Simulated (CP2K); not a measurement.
Two runs for the C K edge of 1,2,3-triazole. Run A: CP2K XAS_TDP, all-electron GAPW, PBEh(45%), aug-cc-pVDZ, TDA, no relativity. Run B differs in one setting.

First lines with a strength over 0.0015. A:

| atom | energy (eV) | states | strength, one atom |
| --- | --- | --- | --- |
| C1 (bonded to C, N and H), 2 alike | 282.34 | 1 | 0.0492 |
|  | 284.41 | 1 | 0.0082 |
|  | 285.06 | 1 | 0.0103 |
|  | 285.92 | 1 | 0.0020 |
|  | 286.53 | 1 | 0.0015 |

B:

| atom | energy (eV) | states | strength, one atom |
| --- | --- | --- | --- |
| C1 (bonded to C, N and H), 2 alike | 288.27 | 1 | 0.0482 |
|  | 290.34 | 1 | 0.0080 |
|  | 290.99 | 1 | 0.0101 |
|  | 291.86 | 1 | 0.0020 |
|  | 292.56 | 1 | 0.0030 |

**Question.** Which was it: the functional, the basis, GW2X switched on, scalar relativity switched on?

GW2X switched on. GW2X shifts an atom's lines together and keeps their spacings. Against PBEh(45%) in aug-cc-pVDZ, the leading line moves by +5.93 eV, to 288.27 eV.

Run times and hardware (CP2K, core-level spectrum, PBEh(45%), all-electron, C2H3N3, 8 atoms, basis aug-cc-pVDZ): 2 runs, 12 to 14 s each, on 2 threads of Arm Neoverse V2, shared host.

[Hosts, paths, dates, database ids (printed as entryN), source tags and the programs' standing remarks are cut or masked in the printed files.]
